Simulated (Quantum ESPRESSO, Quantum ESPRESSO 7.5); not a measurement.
## KMgF3, cubic perovskite type, strained in the (001) plane, stepped through biaxial strain in the plane

Aim: how the results for KMgF3, cubic perovskite type, strained in the (001) plane change with biaxial strain in the plane.

Main program and level: Quantum ESPRESSO 7.5; plane-wave DFT, PBE, GBRV ultrasoft pseudopotentials.

Most raw output is cut from this account.

### 1. The starting structure

Symmetry: Pm-3m, No. 221, cubic system. Conventional cell: a = 4.050 Å, b = 4.050 Å, c = 4.050 Å, α = 90.00°, β = 90.00°, γ = 90.00°. K has 12 F at 2.86 Å nearest. Nearest to F lie 2 Mg at 2.02 Å and 4 K at 2.86 Å. Nearest to Mg lie 6 F at 2.02 Å. Farther neighbours and most contacts between anions are not listed.

Set-up: The cubic cell is relaxed first; each member is held at its strain in the plane while the axis along [001] relaxes. pwcond (ikind = 0) gives the complex bands along [001] at three points across. Fixed occupations.

Members -2, -1, 0, 1 and 2 took the same steps and show in the table alone.

### 2. Variable-cell relaxation of the reference

The bulk crystal is relaxed in cell and atoms; the members are built on its lattice constants.

ref.vc.in reads:

```
&control
  prefix = 'ref.vc'
  outdir = './out'
  pseudo_dir = './pseudo'
  nstep = 40
  forc_conv_thr = 0.001
  calculation = 'vc-relax'
/
&system
  ibrav = 0
  nat = 5
  ntyp = 3
  ecutwfc = 50
  ecutrho = 250
  occupations = 'fixed'
/
&electrons
  conv_thr = 1e-10
  mixing_beta = 0.6
  electron_maxstep = 120
/
&ions
/
&cell
  press_conv_thr = 0.2
/
ATOMIC_SPECIES
  K   39.0983  k_pbe_v1.4.uspp.F.UPF
  F   18.9984  f_pbe_v1.4.uspp.F.UPF
  Mg  24.3050  mg_pbe_v1.4.uspp.F.UPF
CELL_PARAMETERS angstrom
  4.05000000000000 0.00000000000000 0.00000000000000
  0.00000000000000 4.05000000000000 0.00000000000000
  0.00000000000000 0.00000000000000 4.05000000000000
ATOMIC_POSITIONS crystal
  K   0.000000000000 0.000000000000 0.000000000000
  F   0.500000000000 0.500000000000 0.000000000000
  Mg  0.500000000000 0.500000000000 0.500000000000
  F   0.500000000000 0.000000000000 0.500000000000
  F   0.000000000000 0.500000000000 0.500000000000
K_POINTS automatic
  6 6 6 0 0 0
```

Command:

```console
OMP_NUM_THREADS=1 mpirun -n 4 pw.x -nk 4 -in ref.vc.in > ref.vc.out
```

It took 28 s on 4 MPI ranks of Arm Neoverse V1, shared host; peak memory 0.43 GiB; 1.9 min of CPU time.

Little changed from the start: no atom moved by 0.005 Å and no cell edge by 0.1 %.

 The last row is no step: it is a fresh SCF in the final cell with a new plane-wave basis, -0 meV from the row before.

Numbers from this step:

- free energy: -4474.8730 eV
- valence top, on the run's zero: 2.316 eV

### 3. Relaxing cell and ions, -4 %

What the set-up leaves free in this member is relaxed.

m0.relax.in, as its differences from the input of step 2:

```diff
@@ -1,3 +1,3 @@
 &control
-  prefix = 'ref.vc'
+  prefix = 'm0.relax'
   outdir = './out'
@@ -24,3 +24,4 @@
 &cell
-  press_conv_thr = 0.2
+  cell_dofree = 'z'
+  press_conv_thr = 0.3
 /
@@ -31,5 +32,5 @@
 CELL_PARAMETERS angstrom
-  4.05000000000000 0.00000000000000 0.00000000000000
-  0.00000000000000 4.05000000000000 0.00000000000000
-  0.00000000000000 0.00000000000000 4.05000000000000
+  3.89135252640000 0.00000000000000 0.00000000000000
+  0.00000000000000 3.89135252640000 0.00000000000000
+  0.00000000000000 0.00000000000000 4.05349221500000
 ATOMIC_POSITIONS crystal
```

Command:

```console
OMP_NUM_THREADS=1 mpirun -n 4 pw.x -nk 4 -in m0.relax.in > m0.relax.out
```

Wall time 69 s (4 MPI ranks); peak memory 0.45 GiB; 4.6 min of CPU time.

Relaxation path:

| step | energy less that of the first step (eV) | largest force (eV/Å) | volume (Å³) |
| --- | --- | --- | --- |
| 1 | 0.0000 | 0.0000 | 61.38 |
| 2 | -0.0074 | 0.0000 | 61.76 |
| 3 | -0.0149 | 0.0000 | 62.32 |
| 4 | -0.0188 | 0.0000 | 63.05 |
| 5 | -0.0188 | 0.0000 | 63.14 |
| 6 | -0.0194 | 0.0000 | 63.14 |

| conventional cell, symmetrised | before | after | change |
| --- | --- | --- | --- |
| a (Å) | 3.891 | 3.891 | -0.0 % |
| b (Å) | 3.891 | 3.891 | -0.0 % |
| c (Å) | 4.053 | 4.169 | +2.9 % |
| volume (Å³/atom) | 12.28 | 12.63 | +2.9 % |

The relaxed structure:

```cif
data_structure
_symmetry_space_group_name_H-M 'P 1'
_symmetry_Int_Tables_number 1
_cell_length_a 3.8914
_cell_length_b 3.8914
_cell_length_c 4.1695
_cell_angle_alpha 90.000
_cell_angle_beta 90.000
_cell_angle_gamma 90.000
_cell_volume 63.14
loop_
_atom_site_label
_atom_site_type_symbol
_atom_site_fract_x
_atom_site_fract_y
_atom_site_fract_z
_atom_site_occupancy
K1 K 0.00000 0.00000 0.00000 1
F2 F 0.50000 0.50000 0.00000 1
Mg3 Mg 0.50000 0.50000 0.50000 1
F4 F 0.50000 0.00000 0.50000 1
F5 F 0.00000 0.50000 0.50000 1
```

 The last row is no step: it is a fresh SCF in the final cell with a new plane-wave basis, -1 meV from the row before.

Numbers from this step:

| Item | Value |
| --- | --- |
| free energy | -4474.7683 eV |
| valence top, on the run's zero | 2.849 eV |

### 4. SCF with pw.x, -4 %

The self-consistent run of this member.

m0.scf.in reads:

```
&control
  prefix = 'm0.scf'
  outdir = './out'
  pseudo_dir = './pseudo'
  calculation = 'scf'
  tprnfor = .true.
/
&system
  ibrav = 0
  nat = 5
  ntyp = 3
  ecutwfc = 40
  ecutrho = 200
  occupations = 'fixed'
  nbnd = 24
/
&electrons
  conv_thr = 1e-09
  mixing_beta = 0.6
  electron_maxstep = 120
/
ATOMIC_SPECIES
  K   39.0983  k_pbe_v1.4.uspp.F.UPF
  F   18.9984  f_pbe_v1.4.uspp.F.UPF
  Mg  24.3050  mg_pbe_v1.4.uspp.F.UPF
CELL_PARAMETERS angstrom
  3.89135252600000 0.00000000000000 0.00000000000000
  0.00000000000000 3.89135252600000 0.00000000000000
  0.00000000000000 0.00000000000000 4.16945017900000
ATOMIC_POSITIONS crystal
  K   0.000000000000 0.000000000000 0.000000000000
  F   0.500000000000 0.500000000000 0.000000000000
  Mg  0.500000000000 0.500000000000 0.500000000000
  F   0.500000000000 0.000000000000 0.500000000000
  F   0.000000000000 0.500000000000 0.500000000000
K_POINTS automatic
  6 6 6 0 0 0
```

Command:

```console
OMP_NUM_THREADS=1 mpirun -n 4 pw.x -nk 4 -in m0.scf.in > m0.scf.out
```

Wall time 8.5 s (4 MPI ranks); peak memory 0.36 GiB.

Numbers from this step:

- free energy: -4474.7272 eV
- valence top, on the run's zero: 2.850 eV
- conduction bottom, on the run's zero: 10.14 eV
- gap by band count: 7.287 eV

### 5. Complex bands with pwcond.x, -4 %

pwcond with ikind = 0 solves for the decaying states at each energy.

m0.cbs.in reads:

```
&inputcond
  outdir = './out'
  prefixl = 'm0.scf'
  band_file = 'm0.cbs'
  ikind = 0
  ewind = 4.0
  epsproj = 1e-05
  nz1 = 7
  energy0 = 9.45
  denergy = -0.15
/
3
  0.00000000 0.00000000 1.00000000
  0.50000000 0.00000000 1.00000000
  0.50000000 0.50000000 1.00000000
71
```

Command:

```console
OMP_NUM_THREADS=1 mpirun -n 4 pwcond.x -in m0.cbs.in > m0.cbs.out
```

Wall time 2.5 min (4 MPI ranks); peak memory 0.31 GiB; 10 min of CPU time.

K across = (0, 0) in the cell's reciprocal vectors; values within 0.0025 1/Å of each other count once, columns are sorted by size at each energy, a dash where no further value was kept. The Im kz of the slowest decaying states by energy, zero at the highest filled level of the SCF mesh:

| energy (eV) | decay 1 (Å⁻¹) | decay 2 (Å⁻¹) | decay 3 (Å⁻¹) |
| --- | --- | --- | --- |
| -1.05 | 0.355 | 0.594 | 0.909 |
| -0.75 | 0.127 | 0.349 | 0.926 |
| -0.45 | 0.488 | 0.508 | 0.939 |
| -0.15 | 0.207 | 0.422 | 0.629 |
| 0.00 | 0.267 | 0.528 | 0.668 |
| 0.15 | 0.313 | 0.598 | 0.7 |
| 0.30 | 0.349 | 0.649 | 0.725 |
| 0.60 | 0.404 | 0.722 | 0.766 |
| 0.90 | 0.444 | 0.771 | 0.795 |
| 1.20 | 0.475 | 0.808 | 0.817 |
| 1.50 | 0.498 | 0.833 | 0.836 |
| 1.80 | 0.515 | 0.845 | 0.858 |
| 2.10 | 0.528 | 0.853 | 0.876 |
| 2.40 | 0.536 | 0.859 | 0.889 |
| 2.70 | 0.541 | 0.862 | 0.9 |
| 2.85 | 0.542 | 0.862 | 0.905 |
| 3.15 | 0.542 | 0.862 | 0.912 |
| 3.45 | 0.539 | 0.859 | 0.918 |
| 3.75 | 0.532 | 0.855 | 0.921 |
| 4.05 | 0.523 | 0.85 | 0.912 |
| 4.35 | 0.511 | 0.842 | 0.9 |
| 4.65 | 0.496 | 0.833 | 0.886 |
| 4.95 | 0.478 | 0.823 | 0.872 |
| 5.25 | 0.455 | 0.811 | 0.856 |
| 5.55 | 0.429 | 0.798 | 0.839 |
| 5.70 | 0.414 | 0.79 | 0.829 |
| 6.00 | 0.381 | 0.774 | 0.81 |
| 6.30 | 0.34 | 0.757 | 0.789 |
| 6.60 | 0.288 | 0.737 | 0.767 |
| 6.90 | 0.22 | 0.715 | 0.742 |
| 7.20 | 0.106 | 0.691 | 0.716 |
| 7.50 | 0.664 | 0.688 | 0.85 |
| 7.80 | 0.634 | 0.657 | 0.835 |
| 8.10 | 0.599 | 0.623 | 0.819 |
| 8.25 | 0.58 | 0.605 | 0.811 |
| 8.55 | 0.538 | 0.565 | 0.792 |
| 8.85 | 0.487 | 0.52 | 0.771 |
| 9.15 | 0.425 | 0.468 | 0.749 |
| 9.45 | 0.342 | 0.406 | 0.723 |

K across = (1/2, 0) in the cell's reciprocal vectors; values within 0.0025 1/Å of each other count once, columns are sorted by size at each energy, a dash where no further value was kept. The Im kz of the slowest decaying states by energy, zero at the highest filled level of the SCF mesh:

| energy (eV) | decay 1 (Å⁻¹) | decay 2 (Å⁻¹) | decay 3 (Å⁻¹) |
| --- | --- | --- | --- |
| -1.050 | 0.019 | 0.251 | 1.16 |
| -0.450 | 0.281 | 0.303 | 0.667 |
| 0.000 | 0.233 | 0.572 | 0.645 |
| 0.450 | 0.522 | 0.714 | 0.777 |
| 1.050 | 0.736 | 0.835 | 0.859 |
| 1.500 | 0.861 | 0.893 | 0.899 |
| 1.950 | 0.914 | 0.95 | 0.986 |
| 2.550 | 0.93 | 1.00 | 1.02 |
| 3.000 | 0.936 | 1.03 | 1.12 |
| 3.450 | 0.937 | 1.04 | 1.06 |
| 4.050 | 0.933 | 1.02 | 1.05 |
| 4.500 | 0.926 | 0.978 | 1.05 |
| 4.950 | 0.915 | 0.939 | 1.05 |
| 5.550 | 0.887 | 0.896 | 1.05 |
| 6.000 | 0.846 | 0.879 | 1.04 |
| 6.450 | 0.805 | 0.857 | 1.03 |
| 7.050 | 0.744 | 0.822 | 1.02 |
| 7.500 | 0.695 | 0.79 | 0.996 |
| 7.950 | 0.64 | 0.753 | 0.947 |
| 8.550 | 0.555 | 0.691 | 0.853 |
| 9.000 | 0.479 | 0.632 | 0.781 |

K across = (1/2, 1/2) in the cell's reciprocal vectors; values within 0.0025 1/Å of each other count once, columns are sorted by size at each energy, a dash where no further value was kept. Table of Im kz of the slowest decaying states by energy, zero at the highest filled level of the SCF mesh:

| energy (eV) | decay 1 (Å⁻¹) | decay 2 (Å⁻¹) | decay 3 (Å⁻¹) |
| --- | --- | --- | --- |
| -1.050 | 0.164 | 0.577 | 1.20 |
| -0.450 | 0.48 | 0.683 | 1.22 |
| 0.000 | 0.164 | 0.605 | 0.74 |
| 0.450 | 0.437 | 0.693 | 0.785 |
| 1.050 | 0.59 | 0.776 | 0.834 |
| 1.500 | 0.66 | 0.822 | 0.864 |
| 1.950 | 0.71 | 0.858 | 0.889 |
| 2.550 | 0.756 | 0.892 | 0.918 |
| 3.000 | 0.779 | 0.909 | 0.937 |
| 3.450 | 0.794 | 0.92 | 0.954 |
| 4.050 | 0.804 | 0.926 | 0.973 |
| 4.500 | 0.804 | 0.924 | 0.985 |
| 4.950 | 0.8 | 0.919 | 0.995 |
| 5.550 | 0.786 | 0.904 | 1.01 |
| 6.000 | 0.769 | 0.888 | 1.01 |
| 6.450 | 0.748 | 0.868 | 1.02 |
| 7.050 | 0.711 | 0.833 | 1.02 |
| 7.500 | 0.677 | 0.801 | 1.02 |
| 7.950 | 0.636 | 0.762 | 1.01 |
| 8.550 | 0.568 | 0.698 | 0.924 |
| 9.000 | 0.504 | 0.635 | 0.858 |

### 6. Variable-cell relaxation, -3 %

m1.relax.in reads:

```
&control
  prefix = 'm1.relax'
  outdir = './out'
  pseudo_dir = './pseudo'
  nstep = 40
  forc_conv_thr = 0.001
  calculation = 'vc-relax'
/
&system
  ibrav = 0
  nat = 5
  ntyp = 3
  ecutwfc = 50
  ecutrho = 250
  occupations = 'fixed'
/
&electrons
  conv_thr = 1e-10
  mixing_beta = 0.6
  electron_maxstep = 120
/
&ions
/
&cell
  cell_dofree = 'z'
  press_conv_thr = 0.3
/
ATOMIC_SPECIES
  K   39.0983  k_pbe_v1.4.uspp.F.UPF
  F   18.9984  f_pbe_v1.4.uspp.F.UPF
  Mg  24.3050  mg_pbe_v1.4.uspp.F.UPF
CELL_PARAMETERS angstrom
  3.93188744855000 0.00000000000000 0.00000000000000
  0.00000000000000 3.93188744855000 0.00000000000000
  0.00000000000000 0.00000000000000 4.05349221500000
ATOMIC_POSITIONS crystal
  K   0.000000000000 0.000000000000 0.000000000000
  F   0.500000000000 0.500000000000 0.000000000000
  Mg  0.500000000000 0.500000000000 0.500000000000
  F   0.500000000000 0.000000000000 0.500000000000
  F   0.000000000000 0.500000000000 0.500000000000
K_POINTS automatic
  6 6 6 0 0 0
```

Command:

```console
OMP_NUM_THREADS=1 mpirun -n 4 pw.x -nk 4 -in m1.relax.in > m1.relax.out
```

The job ended after 71 s (4 MPI ranks; peak memory 0.44 GiB; 4.7 min of CPU time).

Step by step:

| step | energy less that of the first step (eV) | largest force (eV/Å) | volume (Å³) |
| --- | --- | --- | --- |
| 1 | 0.0000 | 0.0000 | 62.67 |
| 2 | -0.0040 | 0.0000 | 62.94 |
| 3 | -0.0080 | 0.0000 | 63.36 |
| 4 | -0.0102 | 0.0000 | 63.92 |
| 5 | -0.0102 | 0.0000 | 63.97 |
| 6 | -0.0106 | 0.0000 | 63.97 |

| conventional cell, symmetrised | before | after | change |
| --- | --- | --- | --- |
| a (Å) | 3.932 | 3.932 | +0.0 % |
| b (Å) | 3.932 | 3.932 | +0.0 % |
| c (Å) | 4.053 | 4.138 | +2.1 % |
| volume (Å³/atom) | 12.53 | 12.79 | +2.1 % |

Final coordinates:

```cif
data_structure
_symmetry_space_group_name_H-M 'P 1'
_symmetry_Int_Tables_number 1
_cell_length_a 3.9319
_cell_length_b 3.9319
_cell_length_c 4.1379
_cell_angle_alpha 90.000
_cell_angle_beta 90.000
_cell_angle_gamma 90.000
_cell_volume 63.97
loop_
_atom_site_label
_atom_site_type_symbol
_atom_site_fract_x
_atom_site_fract_y
_atom_site_fract_z
_atom_site_occupancy
K1 K 0.00000 0.00000 0.00000 1
F2 F 0.50000 0.50000 0.00000 1
Mg3 Mg 0.50000 0.50000 0.50000 1
F4 F 0.50000 0.00000 0.50000 1
F5 F 0.00000 0.50000 0.50000 1
```

 The last row is no step: it is a fresh SCF in the final cell with a new plane-wave basis, -0 meV from the row before.

Read from the output:

```
free energy                    : -4474.8160 eV
valence top, on the run's zero : 2.711 eV
```

### 7. Ground state, -3 %

m1.scf.in reads:

```
&control
  prefix = 'm1.scf'
  outdir = './out'
  pseudo_dir = './pseudo'
  calculation = 'scf'
  tprnfor = .true.
/
&system
  ibrav = 0
  nat = 5
  ntyp = 3
  ecutwfc = 40
  ecutrho = 200
  occupations = 'fixed'
  nbnd = 24
/
&electrons
  conv_thr = 1e-09
  mixing_beta = 0.6
  electron_maxstep = 120
/
ATOMIC_SPECIES
  K   39.0983  k_pbe_v1.4.uspp.F.UPF
  F   18.9984  f_pbe_v1.4.uspp.F.UPF
  Mg  24.3050  mg_pbe_v1.4.uspp.F.UPF
CELL_PARAMETERS angstrom
  3.93188744900000 0.00000000000000 0.00000000000000
  0.00000000000000 3.93188744900000 0.00000000000000
  0.00000000000000 0.00000000000000 4.13786807600000
ATOMIC_POSITIONS crystal
  K   0.000000000000 0.000000000000 0.000000000000
  F   0.500000000000 0.500000000000 0.000000000000
  Mg  0.500000000000 0.500000000000 0.500000000000
  F   0.500000000000 0.000000000000 0.500000000000
  F   0.000000000000 0.500000000000 0.500000000000
K_POINTS automatic
  6 6 6 0 0 0
```

Command:

```console
OMP_NUM_THREADS=1 mpirun -n 4 pw.x -nk 4 -in m1.scf.in > m1.scf.out
```

Wall time 8.7 s (4 MPI ranks); peak memory 0.36 GiB.

This step gave:

```
free energy                          : -4474.7750 eV
valence top, on the run's zero       : 2.712 eV
conduction bottom, on the run's zero : 9.920 eV
gap by band count                    : 7.208 eV
```

### 8. Complex band structure, -3 %

m1.cbs.in, as its differences from the input of step 5:

```diff
@@ -2,4 +2,4 @@
   outdir = './out'
-  prefixl = 'm0.scf'
-  band_file = 'm0.cbs'
+  prefixl = 'm1.scf'
+  band_file = 'm1.cbs'
   ikind = 0
```

Command:

```console
OMP_NUM_THREADS=1 mpirun -n 4 pwcond.x -in m1.cbs.in > m1.cbs.out
```

Run time: 2.6 min. Hardware: 4 MPI ranks; peak memory 0.31 GiB; 10 min of CPU time.

K across = (0, 0) in the cell's reciprocal vectors; values within 0.0025 1/Å of each other count once, columns are sorted by size at each energy, a dash where no further value was kept. Im kz of the slowest decaying states against energy, zero at the highest filled level of the SCF mesh:

| energy (eV) | decay 1 (Å⁻¹) | decay 2 (Å⁻¹) | decay 3 (Å⁻¹) |
| --- | --- | --- | --- |
| -1.050 | 0.399 | 0.58 | 0.897 |
| -0.450 | 0.461 | 0.469 | 0.93 |
| 0.000 | 0.267 | 0.521 | 0.648 |
| 0.450 | 0.379 | 0.681 | 0.733 |
| 1.050 | 0.462 | 0.785 | 0.796 |
| 1.500 | 0.5 | 0.824 | 0.832 |
| 1.950 | 0.524 | 0.842 | 0.864 |
| 2.550 | 0.54 | 0.854 | 0.894 |
| 3.000 | 0.543 | 0.856 | 0.909 |
| 3.450 | 0.538 | 0.854 | 0.919 |
| 4.050 | 0.522 | 0.845 | 0.904 |
| 4.500 | 0.501 | 0.834 | 0.885 |
| 4.950 | 0.474 | 0.82 | 0.863 |
| 5.550 | 0.423 | 0.795 | 0.829 |
| 6.000 | 0.372 | 0.772 | 0.8 |
| 6.450 | 0.303 | 0.745 | 0.768 |
| 7.050 | 0.143 | 0.703 | 0.719 |
| 7.500 | 0.664 | 0.677 | 0.859 |
| 7.950 | 0.618 | 0.629 | 0.838 |
| 8.550 | 0.54 | 0.552 | 0.803 |
| 9.000 | 0.463 | 0.481 | 0.773 |

### 9. Relaxing cell and ions, 3 %

m7.relax.in reads:

```
&control
  prefix = 'm7.relax'
  outdir = './out'
  pseudo_dir = './pseudo'
  nstep = 40
  forc_conv_thr = 0.001
  calculation = 'vc-relax'
/
&system
  ibrav = 0
  nat = 5
  ntyp = 3
  ecutwfc = 50
  ecutrho = 250
  occupations = 'fixed'
/
&electrons
  conv_thr = 1e-10
  mixing_beta = 0.6
  electron_maxstep = 120
/
&ions
/
&cell
  cell_dofree = 'z'
  press_conv_thr = 0.3
/
ATOMIC_SPECIES
  K   39.0983  k_pbe_v1.4.uspp.F.UPF
  F   18.9984  f_pbe_v1.4.uspp.F.UPF
  Mg  24.3050  mg_pbe_v1.4.uspp.F.UPF
CELL_PARAMETERS angstrom
  4.17509698145000 0.00000000000000 0.00000000000000
  0.00000000000000 4.17509698145000 0.00000000000000
  0.00000000000000 0.00000000000000 4.05349221500000
ATOMIC_POSITIONS crystal
  K   0.000000000000 0.000000000000 0.000000000000
  F   0.500000000000 0.500000000000 0.000000000000
  Mg  0.500000000000 0.500000000000 0.500000000000
  F   0.500000000000 0.000000000000 0.500000000000
  F   0.000000000000 0.500000000000 0.500000000000
K_POINTS automatic
  6 6 6 0 0 0
```

Command:

```console
OMP_NUM_THREADS=1 mpirun -n 4 pw.x -nk 4 -in m7.relax.in > m7.relax.out
```

It took 71 s on 4 MPI ranks; peak memory 0.46 GiB; 4.7 min of CPU time.

Step by step:

| step | energy less that of the first step (eV) | largest force (eV/Å) | volume (Å³) |
| --- | --- | --- | --- |
| 1 | 0.0000 | 0.0000 | 70.66 |
| 2 | -0.0029 | 0.0000 | 70.41 |
| 3 | -0.0054 | 0.0000 | 70.14 |
| 4 | -0.0076 | 0.0000 | 69.73 |
| 5 | -0.0081 | 0.0000 | 69.43 |
| 6 | -0.0078 | 0.0000 | 69.43 |

| conventional cell, symmetrised | before | after | change |
| --- | --- | --- | --- |
| a (Å) | 4.175 | 4.175 | -0.0 % |
| b (Å) | 4.175 | 4.175 | -0.0 % |
| c (Å) | 4.053 | 3.983 | -1.7 % |
| volume (Å³/atom) | 14.13 | 13.89 | -1.7 % |

Final coordinates:

```xyz
5
Lattice="4.1751 0.0000 0.0000 0.0000 4.1751 0.0000 0.0000 0.0000 3.9829" Properties=species:S:1:pos:R:3 pbc="T T T"
K     0.0000    0.0000    0.0000
F     2.0875    2.0875    0.0000
Mg    2.0875    2.0875    1.9915
F     2.0875    0.0000    1.9915
F     0.0000    2.0875    1.9915
```

 The last row is no step: it is a fresh SCF in the final cell with a new plane-wave basis, +0 meV from the row before.

Read from the output:

```
free energy                    : -4474.8276 eV
valence top, on the run's zero : 1.961 eV
```

### 10. Ground state, 3 %

m7.scf.in reads:

```
&control
  prefix = 'm7.scf'
  outdir = './out'
  pseudo_dir = './pseudo'
  calculation = 'scf'
  tprnfor = .true.
/
&system
  ibrav = 0
  nat = 5
  ntyp = 3
  ecutwfc = 40
  ecutrho = 200
  occupations = 'fixed'
  nbnd = 24
/
&electrons
  conv_thr = 1e-09
  mixing_beta = 0.6
  electron_maxstep = 120
/
ATOMIC_SPECIES
  K   39.0983  k_pbe_v1.4.uspp.F.UPF
  F   18.9984  f_pbe_v1.4.uspp.F.UPF
  Mg  24.3050  mg_pbe_v1.4.uspp.F.UPF
CELL_PARAMETERS angstrom
  4.17509698100000 0.00000000000000 0.00000000000000
  0.00000000000000 4.17509698100000 0.00000000000000
  0.00000000000000 0.00000000000000 3.98291061300000
ATOMIC_POSITIONS crystal
  K   0.000000000000 0.000000000000 0.000000000000
  F   0.500000000000 0.500000000000 0.000000000000
  Mg  0.500000000000 0.500000000000 0.500000000000
  F   0.500000000000 0.000000000000 0.500000000000
  F   0.000000000000 0.500000000000 0.500000000000
K_POINTS automatic
  6 6 6 0 0 0
```

Command:

```console
OMP_NUM_THREADS=1 mpirun -n 4 pw.x -nk 4 -in m7.scf.in > m7.scf.out
```

The job ended after 8 s (4 MPI ranks; peak memory 0.37 GiB).

Numbers from this step:

| Property | Result |
| --- | --- |
| free energy | -4474.7863 eV |
| valence top, on the run's zero | 1.962 eV |
| conduction bottom, on the run's zero | 8.611 eV |
| gap by band count | 6.649 eV |

### 11. Complex bands with pwcond.x, 3 %

m7.cbs.in, as its differences from the input of step 8:

```diff
@@ -2,4 +2,4 @@
   outdir = './out'
-  prefixl = 'm1.scf'
-  band_file = 'm1.cbs'
+  prefixl = 'm7.scf'
+  band_file = 'm7.cbs'
   ikind = 0
```

Command:

```console
OMP_NUM_THREADS=1 mpirun -n 4 pwcond.x -in m7.cbs.in > m7.cbs.out
```

Elapsed: 3 min, on 4 MPI ranks; peak memory 0.33 GiB.

K across = (0, 0) in the cell's reciprocal vectors; values within 0.0025 1/Å of each other count once, columns are sorted by size at each energy, a dash where no further value was kept. Im kz of the slowest decaying states against energy, zero at the highest filled level of the SCF mesh:

| energy (eV) | decay 1 (Å⁻¹) | decay 2 (Å⁻¹) | decay 3 (Å⁻¹) |
| --- | --- | --- | --- |
| -1.050 | 0.236 | 0.515 | 0.746 |
| -0.450 | 0.128 | 0.322 | 0.873 |
| 0.000 | 0.273 | 0.507 | 0.535 |
| 0.450 | 0.393 | 0.657 | 0.661 |
| 1.050 | 0.475 | 0.741 | 0.773 |
| 1.500 | 0.51 | 0.778 | 0.828 |
| 1.950 | 0.53 | 0.802 | 0.869 |
| 2.550 | 0.541 | 0.82 | 0.907 |
| 3.000 | 0.538 | 0.827 | 0.896 |
| 3.450 | 0.528 | 0.828 | 0.881 |
| 4.050 | 0.502 | 0.823 | 0.857 |
| 4.500 | 0.473 | 0.814 | 0.836 |
| 4.950 | 0.435 | 0.802 | 0.813 |
| 5.550 | 0.364 | 0.776 | 0.78 |
| 6.000 | 0.288 | 0.746 | 0.759 |
| 6.450 | 0.164 | 0.711 | 0.734 |
| 7.050 | 0.659 | 0.694 | 0.916 |
| 7.500 | 0.615 | 0.658 | 0.898 |
| 7.950 | 0.563 | 0.614 | 0.877 |
| 8.550 | 0.48 | 0.541 | 0.848 |
| 9.000 | 0.4 | 0.469 | 0.823 |

(Part 1 of 2 ends here.)

[Logs are printed without paths, hosts, clocks, repeated set-up lines and the standing remarks that a program may print on its own settings, such as how far it seeks lower states.]

[Hosts, paths, dates, database ids (printed as entryN), source tags and the programs' standing remarks are cut or masked in the printed files.]

[Maps of the electrostatic potential energy from the unnamed code leave out the sawtooth potential of an applied field or a dipole correction, so their vacuum need not be flat; planar profiles and work functions include it.]
